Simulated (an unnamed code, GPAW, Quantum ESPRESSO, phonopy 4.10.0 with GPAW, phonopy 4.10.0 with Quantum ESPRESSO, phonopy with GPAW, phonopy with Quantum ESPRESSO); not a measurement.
# K3SCl (Pm-3m): zone-centre modes from displaced atoms

Aim: the zone-centre modes of K3SCl (Pm-3m) from the forces on displaced atoms, in more than one program.

Calculated with Quantum ESPRESSO 7.5; DFT LDA, scalar-relativistic, plane waves, PseudoDojo norm-conserving pseudopotentials (first level).

Report form: the programs' logs are mostly left out.

The structure was built from a prototype and need not be the compound's stable phase.

## (1) Starting point

The structure is cubic, space group Pm-3m (No. 221). Conventional cell: a = 6.118 Å, b = 6.118 Å, c = 6.118 Å, α = 90.00°, β = 90.00°, γ = 90.00°. Nearest to Cl lie 12 K at 4.33 Å. S has 6 K at 3.06 Å nearest. K has 2 S at 3.06 Å nearest. Farther neighbours and most contacts between anions are not listed.

## (2) A probe with smearing

A cheap run with smearing and empty bands tells whether the crystal has a gap, which sets the smearing width and the k meshes later on.

This step: DFT LDA, scalar-relativistic, plane waves, PAW; PAW set soft_1 (unnamed code).

Contents of input.yaml:

```yaml
crystal:
  lattice:
    - [6.118, 0.0, 0.0]
    - [0.0, 6.118, 0.0]
    - [0.0, 0.0, 6.118]
  atoms:
    - { symbol: Cl, position: [0.0, 0.0, 0.0] }
    - { symbol: S, position: [0.5, 0.5, 0.5] }
    - { symbol: K, position: [0.5, 0.5, 0.0] }
    - { symbol: K, position: [0.5, 0.0, 0.5] }
    - { symbol: K, position: [0.0, 0.5, 0.5] }
kpoints:
  mp_grid: { grid: [4, 4, 4] }
hamiltonian:
  xc: lda
  pseudopotentials: { kind: paw, paw: { folder: soft_1 }, xc_functional: pbe }
scf:
  occupations: { method: gaussian, width: 0.1 }
output:
  forces: true
  stress: true
  eigenvalues: true
```

On the command line:

```bash
> dft run input.yaml --threads 4 --pin off --max-ram 9216MiB --backend cpu --events-out ev --progress --plain --runs-dir out
```

Wall time 0.98 s (4 threads of Arm Neoverse V2, shared host); peak memory 0.46 GiB; 3.5 s of CPU time.

Worked out from the results:

* pressure: -1.856 GPa
* gap on the k-mesh: 1.591 eV
* volume per atom: 45.80 Å³

A gap of 1.6 eV opens on this mesh, so the crystal is taken as an insulator; the start stands at -1.9 GPa.

## (3) The level's own cell, Quantum ESPRESSO LDA

A level has its own equilibrium cell, which is sought here; levels that aren't relaxed below take the first one's cell. Plane waves with PseudoDojo NC potentials: the basis doesn't move with the atoms and converges with the cutoff.

This step: DFT LDA, scalar-relativistic, plane waves, PseudoDojo norm-conserving pseudopotentials (Quantum ESPRESSO 7.5).

Contents of relax.py:

```python
import os
import numpy as np
from ase.io import read, write
from ase.calculators.espresso import Espresso, EspressoProfile
from ase.constraints import FixSymmetry
from ase.optimize import BFGS
from ase.filters import FrechetCellFilter

def calculator(label):
    return Espresso(profile=EspressoProfile(command='mpirun -n 4 pw.x -nk 4', pseudo_dir=os.path.abspath('pseudo')), directory=label,
                    pseudopotentials={'Cl': 'Cl.upf', 'S': 'S.upf', 'K': 'K.upf'}, kpts=(4, 4, 4),
                    input_data=dict(ecutwfc=75.0, ecutrho=300.0, occupations='smearing', smearing='gaussian', degauss=0.002, conv_thr=1e-10,
                                    mixing_beta=0.7, electron_maxstep=200, tprnfor=True, tstress=True, disk_io='none'))

atoms = read('POSCAR')
atoms.set_constraint(FixSymmetry(atoms, symprec=1e-3))
atoms.calc = calculator('relax')
opt = BFGS(FrechetCellFilter(atoms), trajectory='relax.traj')
if not opt.run(fmax=0.002, steps=80):
    raise RuntimeError('relaxation not converged')
print('cell', atoms.cell.cellpar().round(4), 'volume per atom', round(atoms.get_volume() / len(atoms), 4))
```

Contents of POSCAR:

```
Cl S  K 
 1.0000000000000000
     6.1180000000000003    0.0000000000000000    0.0000000000000000
     0.0000000000000000    6.1180000000000003    0.0000000000000000
     0.0000000000000000    0.0000000000000000    6.1180000000000003
 Cl  S   K  
   1   1   3
Direct
  0.0000000000000000  0.0000000000000000  0.0000000000000000
  0.4999999999999999  0.4999999999999999  0.4999999999999999
  0.4999999999999999  0.4999999999999999  0.0000000000000000
  0.4999999999999999  0.0000000000000000  0.4999999999999999
  0.0000000000000000  0.4999999999999999  0.4999999999999999
```

On the command line:

```bash
> python relax.py
```

Relaxation path:

```csv
step,energy less that of the first step (eV),volume (Å³)
1,0.0000,229.00
2,-0.0120,227.95
3,-0.2288,202.18
4,-0.2518,189.42
5,-0.2533,192.00
6,-0.2533,191.84
```

```csv
"conventional cell, symmetrised",before,after,change
a (Å),6.118,5.767,-5.7 %
b (Å),6.118,5.767,-5.7 %
c (Å),6.118,5.767,-5.7 %
volume (Å³/atom),45.80,38.37,-16.2 %
```

The relaxed structure:

```
CELL_PARAMETERS angstrom
5.76744 0.00000 0.00000
0.00000 5.76744 0.00000
0.00000 0.00000 5.76744
ATOMIC_POSITIONS crystal
Cl 0.00000 0.00000 0.00000
S 0.50000 0.50000 0.50000
K 0.50000 0.50000 0.00000
K 0.50000 0.00000 0.50000
K 0.00000 0.50000 0.50000
```

Worked out from the results:

* volume per atom: 38.37 Å³

The cutoff is raised for this step, since the stress converges more slowly than the forces and a low one would shrink the cell.

## (4) Displaced cells, Quantum ESPRESSO LDA (own cell)

At the zone centre all cells move alike, so single atoms of the unit cell are moved, by 0.01 Å along the few directions that symmetry leaves unlike.

Contents of forces.py:

```python
import os
import numpy as np
from ase.io import read, write
from ase.calculators.espresso import Espresso, EspressoProfile
from glob import glob

def calculator(label):
    return Espresso(profile=EspressoProfile(command='mpirun -n 4 pw.x -nk 4', pseudo_dir=os.path.abspath('pseudo')), directory=label,
                    pseudopotentials={'Cl': 'Cl.upf', 'S': 'S.upf', 'K': 'K.upf'}, kpts=(4, 4, 4),
                    input_data=dict(ecutwfc=64.0, ecutrho=256.0, occupations='smearing', smearing='gaussian', degauss=0.002, conv_thr=1e-10,
                                    mixing_beta=0.7, electron_maxstep=200, tprnfor=True, tstress=False, disk_io='none'))

forces = []
for name in sorted(glob('POSCAR-*')):
    atoms = read(name, format='vasp')
    atoms.calc = calculator(name.replace('POSCAR', 'disp'))
    forces.append(atoms.get_forces())
    print(name, 'energy', round(atoms.get_potential_energy(), 6), 'eV  largest force', round(float(abs(forces[-1]).max()), 5), 'eV/A', flush=True)
np.save('forces.npy', np.array(forces))
```

Contents of POSCAR:

```
Cl S  K 
 1.0000000000000000
     5.7674409000000013    0.0000000000000000    0.0000000000000000
     0.0000000000000000    5.7674409000000013    0.0000000000000000
     0.0000000000000000    0.0000000000000000    5.7674409000000013
 Cl  S   K  
   1   1   3
Direct
  0.0000000000000000  0.0000000000000000  0.0000000000000000
  0.5000000000000000  0.5000000000000000  0.5000000000000000
  0.5000000000000000  0.5000000000000000  0.0000000000000000
  0.5000000000000000  0.0000000000000000  0.5000000000000000
  0.0000000000000000  0.5000000000000000  0.5000000000000000
```

Contents of displace.py:

```python
import phonopy
from phonopy.interface.calculator import read_crystal_structure, write_supercells_with_displacements

cell, info = read_crystal_structure('POSCAR', interface_mode='vasp')
ph = phonopy.Phonopy(cell, supercell_matrix=[1, 1, 1], primitive_matrix='P')
ph.generate_displacements(distance=0.01)
write_supercells_with_displacements('vasp', ph.supercell, ph.supercells_with_displacements)
ph.save('phonopy_disp.yaml')
print(len(ph.supercells_with_displacements), 'displaced supercells of', len(ph.supercell), 'atoms')
```

On the command line:

```bash
> python displace.py
> python forces.py
```

The largest force components lie between 0.0047 and 0.045 eV/Å; forces this small want a tight SCF.

## (5) Force constants by phonopy, Quantum ESPRESSO LDA (own cell)

Forces over shifts give the constants, symmetry fills in the rest, and the drift of the forces is removed so that the acoustic modes vanish at Γ.

Contents of phonons.py:

```python
import numpy as np
import phonopy

ph = phonopy.load('phonopy_disp.yaml', produce_fc=False, is_nac=False)
f = np.load('forces.npy')
ph.forces = f - f.mean(axis=1, keepdims=True)
ph.produce_force_constants()
ph.symmetrize_force_constants()
ph.run_qpoints([[0, 0, 0]])
print('THz', np.round(ph.qpoints.frequencies[0], 3))
ph.set_irreps([0, 0, 0], degeneracy_tolerance=0.05)
ph.show_irreps()
```

On the command line:

```bash
> python phonons.py
```

Worked out from the results:

```yaml
highest_optical_zone_centre_mode_no_lo_to_term: 268.0 cm⁻¹
lowest_optical_zone_centre_mode: -81.53 cm⁻¹
```

No LO-TO term; unit eigenvectors of the mass-weighted matrix. The modes at Γ (shares of kinetic energy by element, %) (negative means imaginary):

```csv
mode,frequency (cm⁻¹),symmetry,Cl %,S %,K %
1,-81.5,T1u,62,1,37
2,-81.5,T1u,62,1,37
3,-81.5,T1u,62,1,37
4,-49.1,T2u,0,0,100
5,-49.1,T2u,0,0,100
6,-49.1,T2u,0,0,100
7,0.0,T1u,19,17,63
8,0.0,T1u,19,17,63
9,0.0,T1u,19,17,63
10,92.1,T1u,18,33,49
11,92.1,T1u,18,33,49
12,92.1,T1u,18,33,49
13,268.0,T1u,0,49,51
14,268.0,T1u,0,49,51
15,268.0,T1u,0,49,51
```

Displacements in mode 3 (-81.5 cm⁻¹), the largest set to 1:
```
Cl1  0.03 -0.15  1.00
S2   0.00 -0.02  0.11
K3  -0.02  0.08  0.04
K4  -0.02 -0.01 -0.52
K5   0.00  0.08 -0.52
```

Displacements in mode 14 (268.0 cm⁻¹), the largest set to 1:
```
Cl1  0.00  0.00  0.01
S2   0.00  0.27 -1.00
K3   0.00  0.01  0.91
K4   0.00 -0.24 -0.05
K5   0.00  0.01 -0.05
```

The lowest optical mode at Γ is imaginary, 82i cm⁻¹.

## (6) Forces on displaced atoms, GPAW LDA

Plane waves don't move with the atoms and converge with the cutoff; the PAW setups add fixed atomic parts.

This step: DFT LDA, scalar-relativistic, plane waves, GPAW PAW setups (GPAW 26.7.0).

Contents of forces.py:

```python
import os
import numpy as np
from ase.io import read, write
from gpaw import GPAW, PW, FermiDirac
from glob import glob
from ase.parallel import parprint, world

def calculator(label):
    return GPAW(mode=PW(500), xc='LDA', kpts={'size': (4, 4, 4), 'gamma': True}, occupations=FermiDirac(0.01),
                convergence={'forces': 1e-4, 'density': 1e-7}, maxiter=200, txt=label + '.txt')

forces = []
for name in sorted(glob('POSCAR-*')):
    atoms = read(name, format='vasp')
    atoms.calc = calculator(name.replace('POSCAR', 'disp'))
    forces.append(atoms.get_forces())
    parprint(name, 'energy', round(atoms.get_potential_energy(), 6), 'eV  largest force', round(float(abs(forces[-1]).max()), 5), 'eV/A', flush=True)
if world.rank == 0:
    np.save('forces.npy', np.array(forces))
```

POSCAR is that of step 4.

displace.py is that of step 4.

On the command line:

```bash
> python displace.py
> mpirun -n 4 gpaw python forces.py
```

Worked out from the results:

| Item | Value |
| --- | --- |
| net force left over, by displaced cell | 0, 2.00e-5, 2.00e-5 eV/Å |

The largest force components lie between 0.0047 and 0.045 eV/Å; forces this small want a tight SCF.

## (7) From forces to phonons, GPAW LDA

phonons.py is that of step 5.

On the command line:

```bash
> python phonons.py
```

Numbers from this step:

* highest optical zone-centre mode (no LO-TO term): 268.2 cm⁻¹
* lowest optical zone-centre mode: -81.45 cm⁻¹

No LO-TO term; unit eigenvectors of the mass-weighted matrix. Modes at Γ, with each element's share of the kinetic energy (negative means imaginary):

```csv
mode,frequency (cm⁻¹),symmetry,Cl %,S %,K %
1,-81.5,T1u,62,1,37
2,-81.5,T1u,62,1,37
3,-81.5,T1u,62,1,37
4,-49.1,T2u,0,0,100
5,-49.1,T2u,0,0,100
6,-49.1,T2u,0,0,100
7,0.0,T1u,19,17,63
8,0.0,T1u,19,17,63
9,0.0,T1u,19,17,63
10,92.0,T1u,18,33,49
11,92.0,T1u,18,33,49
12,92.0,T1u,18,33,49
13,268.2,T1u,0,49,51
14,268.2,T1u,0,49,51
15,268.2,T1u,0,49,51
```

The highest optical mode goes from 268.0 cm⁻¹ in the first level to 268.2 cm⁻¹ in the same cell.

## (8) The two compared: Quantum ESPRESSO LDA PseudoDojo 64 (own cell) and GPAW LDA 500

Modes are matched by rank at each shared wavevector, so modes of unlike symmetry can be paired where their order differs.

Worked out from the results:

```yaml
root_mean_square_difference: 0.12 cm⁻¹
largest_difference: 0.2 cm⁻¹
```

Mode numbers are those of the first run; the acoustic modes at Γ are left out. Frequencies side by side, by row:

```csv
q (reciprocal lattice),mode,Quantum ESPRESSO LDA PseudoDojo 64 (own cell) (cm⁻¹),GPAW LDA 500 (cm⁻¹)
0 0 0,1,-81.53,-81.45
0 0 0,2,-81.53,-81.45
0 0 0,3,-81.53,-81.45
0 0 0,4,-49.13,-49.06
0 0 0,5,-49.13,-49.06
0 0 0,6,-49.13,-49.06
0 0 0,10,92.09,92.01
0 0 0,11,92.09,92.01
0 0 0,12,92.09,92.01
0 0 0,13,268,268.2
0 0 0,14,268,268.2
0 0 0,15,268,268.2
```

The largest difference on the solved modes is 0.20 cm⁻¹, 0.075 % of the first level's highest frequency.

## (9) The ladder

Results are set side by side.

Optical modes at the zone centre, no LO-TO term. Levels:

```csv
level,volume (Å³/atom),highest (cm⁻¹),median (cm⁻¹),lowest optical (cm⁻¹),imaginary modes
Quantum ESPRESSO LDA PseudoDojo 64 (own cell),38.37,268,21.5,-81.5,6
GPAW LDA 500,38.37,268.2,21.5,-81.5,6
```

The highest mode spans 268.0 to 268.2 cm⁻¹ over the rows.

## (10) Summary of results

```
space group after relaxation                                                   : Pm-3m
highest and lowest optical mode, Quantum ESPRESSO LDA PseudoDojo 64 (own cell) : 268 and -82 cm⁻¹
highest and lowest optical mode, GPAW LDA 500                                  : 268 and -82 cm⁻¹
highest optical zone-centre mode (no LO-TO term) (first level)                 : 268.0 cm⁻¹
```

In words: With Quantum ESPRESSO LDA the optical modes of K3SCl at the zone centre run from 82i to 268 cm⁻¹, so the structure is a saddle point at this level. Without the LO-TO term the highest polar mode is the transverse one. In the first level's cell, GPAW LDA 500 misses Quantum ESPRESSO LDA PseudoDojo 64 by 0.045 % of its highest frequency (root mean square). Imaginary modes count as negative numbers here; near zero a small change of the force constants moves a frequency far, so these shares overstate differences in soft modes and another measure could rank the levels otherwise. Where modes are paired by rank, a crossing of modes can hide larger changes than these shares show. Every level has imaginary modes at the zone centre, so this structure is a saddle point. No LO-TO term was added to the displaced-cell results, so polar modes near Γ lack their splitting. These are harmonic frequencies at zero temperature: anharmonic shifts and linewidths and thermal expansion are left out. The unnamed code's run uses PAW files made for PBE under another functional. The structure is a hypothetical one, built on a prototype.

[Host names and launcher messages were left out of these logs when they were recorded.]

[Logs are printed without paths, hosts, clocks, repeated set-up lines and the standing remarks that a program may print on its own settings, such as how far it seeks lower states.]

[Hosts, paths, dates, database ids (printed as entryN), source tags and the programs' standing remarks are cut or masked in the printed files.]
